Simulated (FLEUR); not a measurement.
# Magnetic state of CoO from several starts

A self-consistent run ends on one state, which hangs on the start. Several orders of CoO are started in FLEUR and their energies compared.

Calculated with FLEUR MaX-R8.1; PBE with U = 3.5 eV on Co d; all-electron FLAPW, Dirac cores, scalar-relativistic bands.

## 1. Set-up

Symmetry: Fm-3m, No. 225, cubic system. Conventional cell: a = 4.263 Å, b = 4.263 Å, c = 4.263 Å, α = 90.00°, β = 90.00°, γ = 90.00°. Nearest to Co lie 6 O at 2.13 Å. O has 6 Co at 2.13 Å nearest. Farther neighbours and most contacts between anions are not listed.

## 2. Run 1 (ferro +)

The parallel start is the test of whether parallel moments hold. A Hubbard U acts on the open shell, since semilocal functionals spread its electrons too much.

inpgen writes inp.xml from crystal.txt; cutoffs, mixing, functional, smearing and local orbitals are then set in the file. The k list default-1 (kpts.xml, not shown) is a Γ-centred 10×10×10 mesh; where the ranks do not divide the number of points, some are split in two of half the weight.

inp.xml reads:

```
<?xml version="1.0" encoding="UTF-8" standalone="no"?>
<fleurInput fleurInputVersion="0.39">
   <comment>
      CoO
   </comment>
   <calculationSetup>
      <cutoffs Kmax="4.23" Gmax="12.7" GmaxXC="12.7" numbands="0"/>
      <scfLoop itmax="120" minDistance="0.0001" maxIterBroyd="15" imix="Anderson" alpha="0.05" precondParam="0.0" spinf="2.0" sdNocoIR="T"/>
      <coreElectrons ctail="T" frcor="F" kcrel="0" coretail_lmax="0"/>
      <xcFunctional name="pbe" relativisticCorrections="F"/>
      <magnetism jspins="2"/>
      <soc l_soc="F" theta="0.0" phi="0.0" spav="F"/>
      <expertModes spex="0" secvar="F"/>
      <geometryOptimization l_f="F" forcealpha="1.0" forcemix="BFGS" epsdisp="0.00001" epsforce="0.00001"/>
      <ldaU l_linMix="F" mixParam="0.05" spinf="1.0"/>
   </calculationSetup>
   <cell>
      <bzIntegration valenceElectrons="23.0" mode="hist" fermiSmearingEnergy="0.00183747">
         <kPointListSelection listName="default-1"/>
         <xi:include xmlns:xi="http://www.w3.org/2001/XInclude" href="kpts.xml"> </xi:include>
      </bzIntegration>
      <xi:include xmlns:xi="http://www.w3.org/2001/XInclude" href="sym.xml"> </xi:include>
      <bulkLattice scale="1.0">
         <bravaisMatrix>
            <row-1>    0.0000000000000000     4.0279512345848998     4.0279512345848998</row-1>
            <row-2>    4.0279512345848998     0.0000000000000000     4.0279512345848998</row-2>
            <row-3>    4.0279512345848998     4.0279512345848998     0.0000000000000000</row-3>
         </bravaisMatrix>
      </bulkLattice>
   </cell>
   <atomSpecies>
      <species name="Cobalt (Co3.000" element="Co" atomicNumber="27">
         <mtSphere radius="2.51" gridPoints="829" logIncrement="0.015"/>
         <atomicCutoffs lmax="10" lnonsphr="8"/>
         <electronConfig flipSpins="F">
            <coreConfig>(1s1/2) (2s1/2) (2p1/2) (2p3/2)</coreConfig>
            <valenceConfig>(3s1/2) (3p1/2) (3p3/2) (4s1/2) (3d3/2) (3d5/2)</valenceConfig>
            <stateOccupation state="(3d3/2)" spinUp="2.0" spinDown="0.8"/>
            <stateOccupation state="(3d5/2)" spinUp="3.0" spinDown="1.2"/>
         </electronConfig>
         <energyParameters s="4" p="4" d="3" f="4"/>
         <ldaU l="2" U="3.5" J="0.0" l_amf="F"/>
         <lo type="SCLO" l="0" n="3" eDeriv="0"/>
         <lo type="SCLO" l="1" n="3" eDeriv="0"/>
      </species>
      <species name="Oxygen (O)" element="O" atomicNumber="8">
         <mtSphere radius="1.42" gridPoints="471" logIncrement="0.022"/>
         <atomicCutoffs lmax="6" lnonsphr="4"/>
         <electronConfig flipSpins="F">
            <coreConfig>(1s1/2)</coreConfig>
            <valenceConfig>(2s1/2) (2p1/2) (2p3/2)</valenceConfig>
            <stateOccupation state="(2p1/2)" spinUp="0.666667" spinDown="0.666667"/>
            <stateOccupation state="(2p3/2)" spinUp="1.333333" spinDown="1.333333"/>
         </electronConfig>
         <energyParameters s="2" p="2" d="3" f="4"/>
      </species>
   </atomSpecies>
   <atomGroups>
      <atomGroup species="Cobalt (Co3.000">
         <relPos label="                   1">.0000000000 .0000000000 .0000000000</relPos>
         <force calculate="T" relaxXYZ="TTT"/>
      </atomGroup>
      <atomGroup species="Oxygen (O)">
         <relPos label="                   2">1.000/2.000 1.000/2.000 1.000/2.000</relPos>
         <force calculate="T" relaxXYZ="TTT"/>
      </atomGroup>
   </atomGroups>
   <output dos="F" band="F" slice="F">
      <bandDOS minEnergy="-.5*Htr" maxEnergy="0.5*Htr" sigma="0.015" storeEVData="T"/>
      <plotting iplot="0" polar="F">
         <plot TwoD="T" vec1="  1.0  0.0  0.0" vec2="  0.0  1.0  0.0" vec3="  0.0  0.0  1.0" zero="  0.0  0.0  0.0" file="plot"/>
      </plotting>
      <moessbauerParams electricFieldGradient="F" isomerShift="F" coreHyperfine="F" valenceHyperfine="F"/>
   </output>
</fleurInput>
```

crystal.txt reads:

```
CoO
&input film=F cartesian=F /
0.00000000000  2.13150000000  2.13150000000
2.13150000000  0.00000000000  2.13150000000
2.13150000000  2.13150000000  0.00000000000
1.8897261246
1.0 1.0 1.0

2
27 0.00000000000  0.00000000000  0.00000000000 : 3.000
8 0.50000000000  0.50000000000  0.50000000000

&kpt div1=10 div2=10 div3=10 gamma=T /
```

Launch:

```sh
> OMP_NUM_THREADS=1 inpgen -f crystal.txt > inpgen.log  # inp.xml is then edited as shown
> OMP_NUM_THREADS=1 mpirun -n 4 fleur_MPI > fleur.log
```

The log of the run:

```text
Welcome to FLEUR        (www.flapw.de)
      MaX-Release 8.1          (www.max-centre.eu)

 ========== k-point set info ==========
 Selected k-point list: default-1
 k-point list type: mesh
 0 x 0 x 0
 Number of k points: 48

 ------------Calculation Setup---------------------------
 Number of MPI-tasks      :            4
 Number of PE/node        :            4
 Number of OMP-threads    :            1
 k-points in parallel     :            4
 pe's per k-point         :            1
 No of k-point loops      :           12
 Eigenvalue solver        :       lapack
 Number of basis functions:          186
 Approximate size of matrices (H+S) per k-point:         0.001 GB
 --------------------------------------------------------
 no density matrix found ... skipping LDA+U
 Reset of history
 Iteration:     1   Distance:      24.56174690 me/bohr^3
 Iteration:     2   Distance:      26.09201180 me/bohr^3
 Iteration:     3   Distance:      23.52064748 me/bohr^3
 Iteration:     4   Distance:      17.04144249 me/bohr^3
 Iteration:     5   Distance:      25.81320747 me/bohr^3
 Iteration:     6   Distance:       7.39219931 me/bohr^3
 Iteration:     7   Distance:       6.11386724 me/bohr^3
 Iteration:     8   Distance:       1.65850827 me/bohr^3
 Iteration:     9   Distance:       1.00573798 me/bohr^3
 Iteration:    10   Distance:       0.43704284 me/bohr^3
 Iteration:    11   Distance:       0.30909241 me/bohr^3
 Iteration:    12   Distance:       0.16654196 me/bohr^3
 Iteration:    13   Distance:       0.12878894 me/bohr^3
 Iteration:    14   Distance:       0.07480970 me/bohr^3
 Iteration:    15   Distance:       0.07553877 me/bohr^3
 Iteration:    16   Distance:       0.01628835 me/bohr^3
 Iteration:    17   Distance:       0.01533030 me/bohr^3
 Iteration:    18   Distance:       0.01007691 me/bohr^3
 Iteration:    19   Distance:       0.00116494 me/bohr^3
 Iteration:    20   Distance:       0.00085034 me/bohr^3
 Iteration:    21   Distance:       0.00066098 me/bohr^3
 Iteration:    22   Distance:       0.00020791 me/bohr^3
 Iteration:    23   Distance:       0.00006684 me/bohr^3

 ********************************************************************
 Run finished successfully
 Stop message:
   all done
 ********************************************************************

--- out.xml (last complete iteration) ---
<iteration numberForCurrentRun="   23" overallNumber="   23">
         [... left out ...]
         <bandgap value="0.0197938342" units="eV"/>
         <sumValenceSingleParticleEnergies value="-15.9753451453" units="Htr"/>
         <FermiEnergy value="0.2997175384" units="Htr"/>
         <valenceDensity>
            <mtCharges spin="1">
               <mtCharge atomType="1" total="9.4974365" s="1.1910280" p="3.2400254" d="4.9852137" f="0.0562062"/>
               <mtCharge atomType="2" total="2.3960419" s="0.7167828" p="1.6747139" d="0.0039400" f="0.0005056"/>
            </mtCharges>
            <mtCharges spin="2">
               <mtCharge atomType="1" total="6.7636089" s="1.1682123" p="3.2217381" d="2.2993472" f="0.0529029"/>
               <mtCharge atomType="2" total="2.1529500" s="0.6927354" p="1.4571636" d="0.0026904" f="0.0003135"/>
            </mtCharges>
            <spinDependentCharge spin="1" total="12.9997094" interstitial="1.1062310" mtSpheres="11.8934784"/>
            <spinDependentCharge spin="2" total="10.0002906" interstitial="1.0837317" mtSpheres="8.9165589"/>
            <totalCharge value="23.0000000000"/>
         </valenceDensity>
         [... left out ...]
         <allElectronCharges>
            <spinDependentCharge spin="1" total="18.9997094" interstitial="1.1062313" mtSpheres="17.8934781"/>
            <spinDependentCharge spin="2" total="16.0002906" interstitial="1.0837320" mtSpheres="14.9165586"/>
            <totalCharge value="34.9999999989"/>
         </allElectronCharges>
         <magneticMomentsInMTSpheres units="muBohr">
            <globalMagMoment atomType="1" vec="0.00000   0.00000   2.73383"/>
            <localMagMoment atomType="1" vec="0.00000   0.00000   2.73383"/>
            <globalMagMoment atomType="2" vec="0.00000   0.00000   0.24309"/>
            <localMagMoment atomType="2" vec="0.00000   0.00000   0.24309"/>
         </magneticMomentsInMTSpheres>
         <moessbauerParams unitsHFF="kG" unitsIS="e/bohr^3" unitsEFG="Htr/bohr^2">
         </moessbauerParams>
         <totalEnergy value="    -1468.6219513807" units="Htr">
            <sumOfEigenvalues value="     -840.5270191028">
               <coreElectrons value="-824.5516739574"/>
               <valenceElectrons value="-15.9753451453"/>
            </sumOfEigenvalues>
            <densityCoulombPotentialIntegral value="-2240.7375141346"/>
            <densityEffectivePotentialIntegral value="-2329.2712711813"/>
            <chargeDenXCDenIntegral value="-68.2594435600"/>
            <FockExchangeEnergyValence value="0.0000000000"/>
            <FockExchangeEnergyCore value="0.0000000000"/>
            <atomTypeDependentContributions atomType="1">
               <electronNucleiInteractionDifferentMTs value="1669.3303958548"/>
               <MadelungTerm value="-8.4635745049"/>
            </atomTypeDependentContributions>
            <atomTypeDependentContributions atomType="2">
               <electronNucleiInteractionDifferentMTs value="86.4569211433"/>
               <MadelungTerm value="-4.8948046320"/>
            </atomTypeDependentContributions>
            <dftUCorrection value="-0.4076933030"/>
            <tkbTimesEntropy value="0.0013361649"/>
            <freeEnergy value="-1468.6232875456"/>
            <extrapolationTo0K value="-1468.6226194631"/>
         </totalEnergy>
         <ldaUDensityMatrix>
            <densityMatrixFor spin="1" atomType="1" uIndex="1" l="2" U="3.50000000" J="0.00000000">
               (+1.00188,+0.00000) (+0.00000,+0.00000) (+0.00000,+0.00000) (+0.00000,+0.00000) (+0.02417,+0.00000)
               (+0.00000,+0.00000) (+0.97771,+0.00000) (+0.00000,+0.00000) (+0.00000,+0.00000) (+0.00000,+0.00000)
               (+0.00000,+0.00000) (+0.00000,+0.00000) (+1.02604,+0.00000) (+0.00000,+0.00000) (+0.00000,+0.00000)
               (+0.00000,+0.00000) (+0.00000,+0.00000) (+0.00000,+0.00000) (+0.97771,+0.00000) (+0.00000,+0.00000)
               (+0.02417,+0.00000) (+0.00000,+0.00000) (+0.00000,+0.00000) (+0.00000,+0.00000) (+1.00188,+0.00000)
            </densityMatrixFor>
            <densityMatrixFor spin="2" atomType="1" uIndex="1" l="2" U="3.50000000" J="0.00000000">
               (+0.40915,+0.00000) (+0.00000,+0.00000) (+0.00000,+0.00000) (+0.00000,+0.00000) (-0.25360,+0.00000)
               (+0.00000,+0.00000) (+0.66275,+0.00000) (+0.00000,+0.00000) (+0.00000,+0.00000) (+0.00000,+0.00000)
               (+0.00000,+0.00000) (+0.00000,+0.00000) (+0.15555,+0.00000) (+0.00000,+0.00000) (+0.00000,+0.00000)
               (+0.00000,+0.00000) (+0.00000,+0.00000) (+0.00000,+0.00000) (+0.66275,+0.00000) (+0.00000,+0.00000)
               (-0.25360,+0.00000) (+0.00000,+0.00000) (+0.00000,+0.00000) (+0.00000,+0.00000) (+0.40915,+0.00000)
            </densityMatrixFor>
         </ldaUDensityMatrix>
         <ldaUDensityMatrixConvergence>
            <distance spin="1" distance="0.000000"/>
            <distance spin="2" distance="0.000002"/>
         </ldaUDensityMatrixConvergence>
         <densityConvergence units="me/bohr^3">
            <chargeDensity spin="1" distance="0.0000112259"/>
            <chargeDensity spin="2" distance="0.0000620260"/>
            <overallChargeDensity distance="0.0000589836"/>
            <spinDensity distance="0.0000668388"/>
         </densityConvergence>
      </iteration>
```

It took 12 s on 4 MPI ranks of Intel Xeon 6975P-C (Granite Rapids), shared host; peak memory 0.25 GiB.

This step gave:

* free energy: -39963.2755 eV
* program's band gap on this mesh (in a metal only a level spacing): 0.01979 eV
* magnetization: 2.999 μB
* final state: ferromagnetic
* largest moment: 2.734 μB

After 23 cycles the largest moment stands at 2.73 μB.

[end of part 1 of 3]

[Logs and program files are shortened in this print: banners, set-up blocks, solver, clock and traceback lines can be left out without a mark of their own.]

[Logs are printed without paths, hosts, clocks, repeated set-up lines and the standing remarks that a program may print on its own settings, such as how far it seeks lower states.]

[Hosts, paths, dates, database ids (printed as entryN), source tags and the programs' standing remarks are cut or masked in the printed files.]

[Where a cell is said to come from a database of computed structures, the database is the Materials Project.]
